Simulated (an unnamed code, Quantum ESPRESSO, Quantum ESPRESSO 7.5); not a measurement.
# Gate doping of Cl-CC-Cl chair, 1 layer

How rigid are the bands of Cl-CC-Cl chair, 1 layer under field-effect doping?

Program: Quantum ESPRESSO 7.5. Level of theory: plane-wave DFT, PBE, GBRV ultrasoft pseudopotentials (geometry by the unnamed code with PAW datasets; geometry under PBE). Results are calculated unless marked as measured.

## 1. The starting structure

The cell holds 4 atoms: 2 Cl and 2 C. Cell: a = 2.508 Å, b = 2.508 Å, c = 26.067 Å, α = 90.0°, β = 90.0°, γ = 120.0°. Vacuum lies along c.

This sheet is a model structure: its symmetry is held, and its stability is not tested here.

## 2. Relaxation with the unnamed code

A relaxation in the unnamed code fixes the structure of this slab for the runs on it.

input.yaml

```yaml
crystal:
  lattice:
    - [2.508, 0.0, 0.0]
    - [-1.254, 2.1719917127, 0.0]
    - [0.0, 0.0, 26.0666666667]
  atoms:
    - { symbol: Cl, position: [0.6666666667, 0.3333333333, 0.4219948849] }
    - { symbol: C, position: [0.6666666667, 0.3333333333, 0.4902813299] }
    - { symbol: C, position: [0.3333333333, 0.6666666667, 0.5097186701] }
    - { symbol: Cl, position: [0.3333333333, 0.6666666667, 0.5780051151] }
kpoints:
  mp_grid: { grid: [12, 12, 1] }
hamiltonian:
  xc: pbe
scf:
  occupations: { method: fermi_dirac, width: 0.05 }
  convergence: { dr2_threshold: 1.0e-08 }
efield:
  axis: 3
  dipole_correction: true
  ramp_position: 0.97
  ramp_width: 0.04
relax:
  f_tol: 0.01
  cell: { fix: [c, alpha, beta] }
output:
  write_potential: true
  write_density: true
  volumetric_format: npy
```

Command:

```bash
$ dft run input.yaml --threads 4 --pin off --max-ram 8192MiB --backend cpu --events-out ev --progress --plain --runs-dir out
```

Numbers of over 12 decimals in the logs are rounded to 6 here.

Output:

```text
Warning: relax.cell: scf.convergence.dr2_threshold = 1e-8 eV is looser than the 4e-10 eV advised for a relaxation that steers and ends on the stress (1e-10 eV for each atom of the cell: 4). What an SCF threshold leaves in a stress goes as its square root, and in the free energy as the threshold itself, and one threshold admits the most on a small cell: [figures from the program's tests cut] Set scf.convergence.dr2_threshold to 4e-10 eV or tighter. The threshold is an SCF's pass mark: one that does not reach it within its budget of iterations ends unconverged, or closes short of it on a stop that the run arms, and scf.convergence.dr2_threshold's page says what that costs each kind of run
Engine: dft, aarch64-unknown-linux-gnu
Pseudopotentials: kind: paw
Pseudopotential: Cl, paw, valence charge 7, recommended cutoff 420 eV (normal), Cl.paw
Pseudopotential: C, paw, valence charge 4, recommended cutoff 420 eV (normal), C.paw
Functional definition: PBE
  parameter kappa = 0.804
  parameter beta = 0.066725
  exchange = pbe_x(kappa = kappa, mu = beta*pi^2/3)
  correlation = pbe_c(beta = beta)
Crystal: 4 atoms, lattice volume = 141.994 Å³
Basis set: ecut = 420 eV, 2745 PW (Γ), exchange–correlation on 36×36×360 points (8 copies of the dense FFT grid, shifted against one another)
Bands: 15, of which v1, the nominal top of the filled ones, is band 11 counted from 1 (10 counted from 0)
Symmetry: 6 space group operations
k-points: 19 of 144 (time reversal used)
Non-local potential: Cl, projectors of the file, l = 0: 2, l = 1: 2, l = 2: 2
Non-local potential: C, projectors of the file, l = 0: 2, l = 1: 2, l = 2: 1
PAW form: soft (Blöchl's): semilocal exchange-correlation on the pseudo side does not see the compensation charge
PAW one-centre angular grid: Cl, 110 points (default); XC on 64 Gauss nodes
PAW one-centre angular grid: C, 110 points (default); XC on 64 Gauss nodes
Initial density: superposition of atomic densities (neutral atoms: chi_scale 0, normalization atom), corrected by the library's trained network
Initial wavefunctions: pseudopotential atomic-orbital guess
Functional: x = pbe(κ = 0.804, μ = 0.219515), c = pbe(β = 0.066725)
SCF iter   1: F=—  HF=-2655.204116 eV  |F-HF|=—  |Δ(HF+E_count)|=         —  Δρ=7.79e-3  dr2=4.12e-1  ethr=1.77e-3  p=-0.000 e·Å  D=-1.20e-6 V/Å  ΔV_dip=0.00 eV  dr2_dipole=5.60e-7  V_vac-E_F(+/−)=1.95/1.95 eV  ⟨swp⟩=9.5  Hψ=2243  notcnv=0
efield: sawtooth ramp at fractional position 0.9700 (set: `efield.ramp_position`, or a place that a band, a saddle search or an elastic batch's reference lends), width 0.0400; the density the first Hamiltonian is built on has a dipole p = -0.000 e·Å; the dipole correction subtracts the counter field D = -1.20e-6 V/Å, which shifts the + side's vacuum level by +0.00 eV against the − side's; the planar-averaged density in the ramp window peaks in size at 2.2e-6 e/Å³
preconditioner: auto → LDOS  [metal: Δε(μ)=0.138 eV  Ē_g=13.333 eV  σ=0.050 eV  W_gap=0.47  n_scr=16 (ndim 8)  ℏωp=14.6 eV  f_vac=0.688  D(μ)=0.90/eV (n_scr^D=8)  β→1.0]
SCF iter   2: F=—  HF=-2655.184279 eV  |F-HF|=—  |Δ(HF+E_count)|=   1.98e-2  Δρ=7.40e-3  dr2=2.30e-1  ethr=1.77e-3  p=0.000 e·Å  D=2.80e-5 V/Å  ΔV_dip=-0.00 eV  dr2_dipole=8.73e-7  V_vac-E_F(+/−)=3.37/3.38 eV  ⟨swp⟩=3.8  Hψ=670  notcnv=0
SCF iter   3: F=—  HF=-2655.143212 eV  |F-HF|=—  |Δ(HF+E_count)|=   4.11e-2  Δρ=1.37e-3  dr2=7.95e-3  ethr=1.05e-3  p=-0.000 e·Å  D=-4.93e-6 V/Å  ΔV_dip=0.00 eV  dr2_dipole=1.80e-8  V_vac-E_F(+/−)=3.13/3.13 eV  ⟨swp⟩=2.9  Hψ=573  notcnv=0
SCF iter   4: F=—  HF=-2655.141790 eV  |F-HF|=—  |Δ(HF+E_count)|=   1.42e-3  Δρ=2.59e-4  dr2=1.59e-4  ethr=3.61e-5  p=-0.000 e·Å  D=-2.67e-6 V/Å  ΔV_dip=0.00 eV  dr2_dipole=3.29e-9  V_vac-E_F(+/−)=3.26/3.26 eV  ⟨swp⟩=2.8  Hψ=572  notcnv=0
SCF iter   5: F=—  HF=-2655.141799 eV  |F-HF|=—  |Δ(HF+E_count)|=   8.61e-6  Δρ=4.95e-5  dr2=3.92e-6  ethr=7.24e-7  p=-0.000 e·Å  D=-1.51e-6 V/Å  ΔV_dip=0.00 eV  dr2_dipole=1.35e-9  V_vac-E_F(+/−)=3.32/3.32 eV  ⟨swp⟩=2.6  Hψ=612  notcnv=0
SCF iter   6: F=—  HF=-2655.141807 eV  |F-HF|=—  |Δ(HF+E_count)|=   8.18e-6  Δρ=6.69e-6  dr2=7.06e-8  ethr=1.78e-8  p=0.000 e·Å  D=3.13e-7 V/Å  ΔV_dip=-0.00 eV  dr2_dipole=6.76e-11  V_vac-E_F(+/−)=3.32/3.32 eV  ⟨swp⟩=2.9  Hψ=597  notcnv=0
SCF iter   7: F=-2655.141807 eV  HF=-2655.141807 eV  |F-HF|=2.84e-10  |Δ(HF+E_count)|=   2.66e-8  Δρ=1.25e-6  dr2=2.95e-9  ethr=4.55e-11  p=0.000 e·Å  D=2.34e-7 V/Å  ΔV_dip=-0.00 eV  dr2_dipole=2.89e-12  V_vac-E_F(+/−)=3.32/3.32 eV  ⟨swp⟩=11.1  Hψ=2358  notcnv=0
SCF 1 converged in 7 iterations: F = -2655.141807 eV  dr2 = 2.95e-9
  greatest PAW one-centre occupation: 0.925 electrons in one spin orbital (limit 2), on the Cl atom at site 0 (counted from 0), in its partial waves of l = 0
relax step   1: F+E_penalty+E_count = -2655.14180718 eV  Δ(F+E_penalty+E_count) = +0.000e0 eV  max|allowed force component| = 2.289e0 eV/Å  Δτ_max = 0.0000 Å  P = +15.354 GPa  Ω = 141.994 Å³  fix = [c, alpha, beta]  reactions: c +5.340 GPa  (7 SCF iters, accepted)
Crystal: 4 atoms, lattice volume = 156.176 Å³
Basis set: ecut = 420 eV, 3129 PW (Γ), exchange–correlation on 36×36×360 points (8 copies of the dense FFT grid, shifted against one another)
Initial density: handed on by an earlier stage of this run
Initial wavefunctions: those handed on with the density
iter 1 solved again at ethr=2.66e-3 eV; its pass at ethr=3.10e-3 eV (dr2=5.85e-1 eV) is discarded
SCF iter   1: F=—  HF=-2656.732860 eV  |F-HF|=—  |Δ(HF+E_count)|=         —  Δρ=1.25e-2  dr2=5.87e-1  ethr=2.66e-3  p=0.000 e·Å  D=3.89e-7 V/Å  ΔV_dip=-0.00 eV  dr2_dipole=3.54e-11  V_vac-E_F(+/−)=3.65/3.65 eV  ⟨swp⟩=1.0  Hψ=2406  notcnv=0
efield: sawtooth ramp at fractional position 0.9700 (set: `efield.ramp_position`, or a place that a band, a saddle search or an elastic batch's reference lends), width 0.0400; the density the first Hamiltonian is built on has a dipole p = 0.000 e·Å; the dipole correction subtracts the counter field D = 3.89e-7 V/Å, which shifts the + side's vacuum level by -0.00 eV against the − side's; the planar-averaged density in the ramp window peaks in size at 3.3e-7 e/Å³
preconditioner: auto → LDOS  [insulator: Δε(μ)=0.167 eV  Ē_g=13.108 eV  σ=0.050 eV  W_gap=0.63  n_scr=16 (ndim 8)  ℏωp=13.9 eV  f_vac=0.697  D(μ)=0.64/eV (n_scr^D=6)  ε∞_Penn≈2.1  β→1.0]
[...]
relax step  10: F+E_penalty+E_count = -2657.88134016 eV  Δ(F+E_penalty+E_count) = -5.655e-3 eV  max|allowed force component| = 1.112e-2 eV/Å  Δτ_max = 0.0016 Å  P = +0.044 GPa  Ω = 191.150 Å³  energy of the carried Pulay correction = -1.070e-3 eV  fix = [c, alpha, beta]  reactions: c -0.005 GPa  (7 SCF iters, accepted)
relax step  11: F+E_penalty+E_count = -2657.88127873 eV  Δ(F+E_penalty+E_count) = +6.143e-5 eV  max|allowed force component| = 5.862e-4 eV/Å  Δτ_max = 0.0004 Å  P = +0.000 GPa  Ω = 191.473 Å³  energy of the carried Pulay correction = -1.202e-3 eV  fix = [c, alpha, beta]  reactions: c +0.004 GPa  (5 SCF iters, accepted)
iter 1 solved again at ethr=2.63e-6 eV; its pass at ethr=3.10e-3 eV (dr2=5.79e-4 eV) is discarded
SCF iter   1: F=—  HF=-2657.882418 eV  |F-HF|=—  |Δ(HF+E_count)|=         —  Δρ=3.56e-5  dr2=3.93e-7  ethr=2.63e-6  p=-0.000 e·Å  D=-2.61e-6 V/Å  ΔV_dip=0.00 eV  dr2_dipole=2.97e-10  V_vac-E_F(+/−)=3.17/3.17 eV  ⟨swp⟩=3.0  Hψ=2697  notcnv=0
efield: sawtooth ramp at fractional position 0.9700 (set: `efield.ramp_position`, or a place that a band, a saddle search or an elastic batch's reference lends), width 0.0400; the density the first Hamiltonian is built on has a dipole p = -0.000 e·Å; the dipole correction subtracts the counter field D = -2.61e-6 V/Å, which shifts the + side's vacuum level by +0.00 eV against the − side's; the planar-averaged density in the ramp window peaks in size at 5.5e-7 e/Å³
eigensolver tolerance schedule: the retry pair's looser diagonalisation over-reported the residual by 1473.73 of it (diagonalisation noise at an unbounded share of the residual, at the tolerance the schedule requests for it); recorded, not acted on — ethr = c·dr2/N_el stays at c = 1.0e-1
preconditioner: auto → none  [insulator: Δε(μ)=1.514 eV  Ē_g=12.212 eV  σ=0.050 eV  W_gap=1.00  n_scr=14 (ndim 8)  ℏωp=12.6 eV  f_vac=0.710  D(μ)=0.00/eV (n_scr^D=0)  ε∞_Penn≈2.1]
SCF iter   2: F=—  HF=-2657.882471 eV  |F-HF|=—  |Δ(HF+E_count)|=   5.37e-5  Δρ=1.78e-5  dr2=2.15e-7  ethr=1.78e-9  p=0.000 e·Å  D=9.24e-6 V/Å  ΔV_dip=-0.00 eV  dr2_dipole=2.23e-9  V_vac-E_F(+/−)=3.17/3.17 eV  ⟨swp⟩=3.1  Hψ=672  notcnv=0
SCF iter   3: F=—  HF=-2657.882481 eV  |F-HF|=—  |Δ(HF+E_count)|=   9.99e-6  Δρ=1.06e-5  dr2=3.22e-7  ethr=9.77e-10  p=-0.000 e·Å  D=-2.26e-5 V/Å  ΔV_dip=0.00 eV  dr2_dipole=1.56e-8  V_vac-E_F(+/−)=3.17/3.17 eV  ⟨swp⟩=2.4  Hψ=452  notcnv=0
SCF iter   4: F=—  HF=-2657.882486 eV  |F-HF|=—  |Δ(HF+E_count)|=   5.03e-6  Δρ=3.41e-6  dr2=3.87e-8  ethr=9.77e-10  p=0.000 e·Å  D=1.86e-5 V/Å  ΔV_dip=-0.00 eV  dr2_dipole=9.42e-9  V_vac-E_F(+/−)=3.17/3.17 eV  ⟨swp⟩=2.1  Hψ=388  notcnv=0
iter 5 met the thresholds in force, and the SCF goes on: an eigenvalue changes by 12.41 meV, over its tolerance of 3.16 meV (output.eigenvalues, Limitations)
SCF iter   5: F=-2657.882488 eV  HF=-2657.882487 eV  |F-HF|=5.55e-7  |Δ(HF+E_count)|=   7.63e-7  Δρ=1.98e-6  dr2=7.76e-9  ethr=4.55e-11  p=-0.000 e·Å  D=-6.92e-6 V/Å  ΔV_dip=0.00 eV  dr2_dipole=1.63e-9  V_vac-E_F(+/−)=3.17/3.17 eV  ⟨swp⟩=10.1  Hψ=2301  notcnv=0
SCF iter   6: F=-2657.882488 eV  HF=-2657.882487 eV  |F-HF|=1.19e-7  |Δ(HF+E_count)|=   4.42e-7  Δρ=8.09e-7  dr2=8.68e-10  ethr=3.53e-11  p=-0.000 e·Å  D=-1.58e-6 V/Å  ΔV_dip=0.00 eV  dr2_dipole=1.36e-10  V_vac-E_F(+/−)=3.17/3.17 eV  ⟨swp⟩=7.8  Hψ=1892  notcnv=0
SCF 12 converged in 6 iterations: F = -2657.882488 eV  dr2 = 8.68e-10
relax step  12: F+E_penalty+E_count = -2657.88248756 eV  Δ(F+E_penalty+E_count) = -1.209e-3 eV  max|allowed force component| = 9.665e-4 eV/Å  Δτ_max = 0.0000 Å  P = +0.000 GPa  Ω = 191.473 Å³  fix = [c, alpha, beta]  reactions: c -0.001 GPa  stress off target by 5.95e-4 GPa on what of the cell is left free  SCF on the basis re-selected at this cell (its energy is not comparable with the rows above)  (6 SCF iters)
basis re-selected at this cell: Δ(F+E_penalty+E_count) = -1.209e-3 eV, ΔP = +0.000 GPa vs the last step (what re-selecting the basis moved, of the pressure what is left beyond the Pulay correction that the steps carried, after the strain that the cell walked since its last selection, with what the two solves' SCF thresholds leave and, on support functions, any second-order correction that the steps lacked; it is no m [...]
WARN: The output density's exchange-correlation potential varies sharply where the density is thin. Do not read a vacuum level from v_tot or v_xc, or from such a field of the output density. On a cell that repeats whose density bears no net charge and no dipole along the vacuum's axis use v_es (v_loc + v_h of the components); under efield.dipole_correction with no amplitude use v_es + v_field, which holds any externa [...]
SCF converged after 6 iterations
an eigenvalue changed by more than its tolerance at an iteration that met the thresholds in force, so the SCF went on 1 time: the last check found none over its tolerance
Free energy (F): -2657.882488 eV
Harris-Foulkes:  -2657.882487 eV  (|F-HF|=1.19e-7)
Internal energy: -2657.882488 eV  (E = F + TS)
E sigma→0 (E₀):  -2657.882488 eV
Entropy (-TS):   -0.000000 eV (-0.000 meV/atom)
Fermi energy:    0.075481 eV
Dipole field:    D = 0.000014 V/Å  (p = 0.000015 e·Å, saw-weighted, corrected)
Work function:   Φ+ = 3.1677 eV   Φ− = 3.1681 eV
Levels:          The Fermi level and band energies are counted from a zero that moves with the ramp; work functions are not
--- Per-component energies (eV) ---
  E_band       = -199.582869
  E_kinetic    = 495.274448
  E_local      = -16168.483628  (includes V_loc(G=0)·N_el)
  E_nonlocal   = 109.353658
  E_hartree    = 7864.886785
  E_xc         = -308.311035
  E_vxc        = -360.673998  (∫ρ·V_xc dr)
  E_paw        = -1515.292311  (= ΣΔE_a)
  E_vpaw       = -4.827787  (= ΣTr[D̂ρ^β])
  E_aug_tail   = 0.000187  (compensation charges beyond the density's cutoff)
  E_efield     = 0.000000  (sawtooth field / dipole correction)
  E_vefield    = -0.000083  (∫n·V_field dr)
  E_ewald      = 6864.689409
  E_smearing   = -0.000000  (= −TS)
  E_closure    = 0.000000  (closes the sum)
  Σ components = -2657.882488   (vs F -2657.882488, Δ=0.00e0)
--- Forces (eV/Å), atoms counted from 1 ---
  atom   1  Cl    -0.00000000    -0.00000000     0.00000024
  atom   2  C      0.00000000     0.00000000     0.00096362
  atom   3  C      0.00000000    -0.00000000    -0.00093279
  atom   4  Cl    -0.00000000     0.00000000    -0.00004240
  max |Σ_I F_I| component: 1.13e-5 eV/Å
--- Stress (GPa, compression-positive) ---
        0.000595       0.000000      -0.000000
        0.000000       0.000595      -0.000000
       -0.000000      -0.000000      -0.000616
  P = ⅓ Tr σ = 0.0002 GPa (0.002 kbar)
--- Band table (eV; the first three rows and the last of 19) ---
  k-point 0: bands = [... 7 lower, -1.9734, -1.9734, -0.7052, -0.7052, 0.8090, 1.1021, 2.3130, 3.0445]
  k-point 1: bands = [... 7 lower, -2.4028, -2.0397, -1.1952, -0.8046, 1.1028, 1.3848, 2.3940, 3.1003]
  k-point 2: bands = [... 7 lower, -3.3876, -2.3571, -2.2408, -1.0639, 1.4617, 1.7074, 2.6395, 3.7430]
  k-point 18: bands = [... 7 lower, -6.0848, -5.0067, -5.0067, -4.7071, 3.3797, 3.3797, 4.5097, 5.6579]
--- Relaxed structure (10 steps of the walk, 9 accepted, 2 SCFs on fresh bases) ---
  F+E_penalty+E_count = -2657.88248756 eV   max|allowed force component| = 9.665e-4 eV/Å   (the final SCF, on the basis selected at the relaxed cell)
  cell:  # Å, volume = 191.4730 Å³
    - [2.912364, 0, 0]
    - [-1.456182, 2.522181, 0]
    - [0, 0, 26.0666666667]
  atoms:
    - { symbol: Cl, position: [0.666667, 0.333333, 0.422981] }
    - { symbol: C, position: [0.666667, 0.333333, 0.490236] }
    - { symbol: C, position: [0.333333, 0.666667, 0.509764] }
    - { symbol: Cl, position: [0.333333, 0.666667, 0.577019] }
```

The job ended after 16 s (4 threads of Arm Neoverse V2, shared host; peak memory 0.43 GiB).

Step by step:

```csv
step,energy less that of the first step (eV),largest force component (eV/Å),pressure (GPa),volume (Å³)
1,0.0000,2.2895,15.35,141.99
2,-1.4582,0.6062,8.50,156.18
3,-2.2654,0.9956,2.95,171.02
4,-2.5901,1.1044,-0.15,186.35
5,-2.6161,0.4189,-0.54,188.80
6,-2.6249,0.0687,-0.14,188.41
7,-2.6243,0.1603,-0.01,188.42
8,-2.6251,0.0005,-0.06,188.37
9*,-2.7339,0.0252,0.47,188.37
10,-2.7395,0.0111,0.04,191.15
11,-2.7395,0.0006,0.00,191.47
12*,-2.7407,0.0010,0.00,191.47
```

Relaxation steps marked * repeat the geometry before them on a plane-wave basis chosen anew for their cell, so energy and pressure can jump there. Relaxation step 7 was tried and not accepted.

```
cell as run  before  after   change
      a (Å)   2.508  2.912  +16.1 %
      b (Å)   2.508  2.912  +16.1 %
```

The atoms that moved most (Å, along periodic axes as changes of fractional coordinates times the final cell, across vacuum about the mean position):

```csv
atom,dx,dy,dz,length
Cl1,0.000,0.000,0.026,0.026
Cl4,0.000,0.000,-0.026,0.026
```

The relaxed structure:

```xyz
4
Lattice="2.9124 0.0000 0.0000 -1.4562 2.5222 0.0000 0.0000 0.0000 26.0667" Properties=species:S:1:pos:R:3
Cl    1.4562    0.8407   11.0257
C     1.4562    0.8407   12.7788
C     0.0000    1.6815   13.2879
Cl    0.0000    1.6815   15.0410
```

This step gave:

* free energy: -2657.8825 eV
* Fermi energy: 0.07548 eV
* gap by band count: 1.514 eV
* symmetry operations: 6
* dipole along the normal: 1.53e-5 e·Å
* vacuum level at the upper face over a Fermi level inside the gap: 3.168 eV
* vacuum level at the lower face over a Fermi level inside the gap: 3.168 eV

[end of part 1 of 7]

[Logs are printed without paths, hosts, clocks, repeated set-up lines and the standing remarks that a program may print on its own settings, such as how far it seeks lower states.]

[Hosts, paths, dates, database ids (printed as entryN), source tags and the programs' standing remarks are cut or masked in the printed files.]

[Maps of the electrostatic potential energy from the unnamed code leave out the sawtooth potential of an applied field or a dipole correction, so their vacuum need not be flat; planar profiles and work functions include it.]
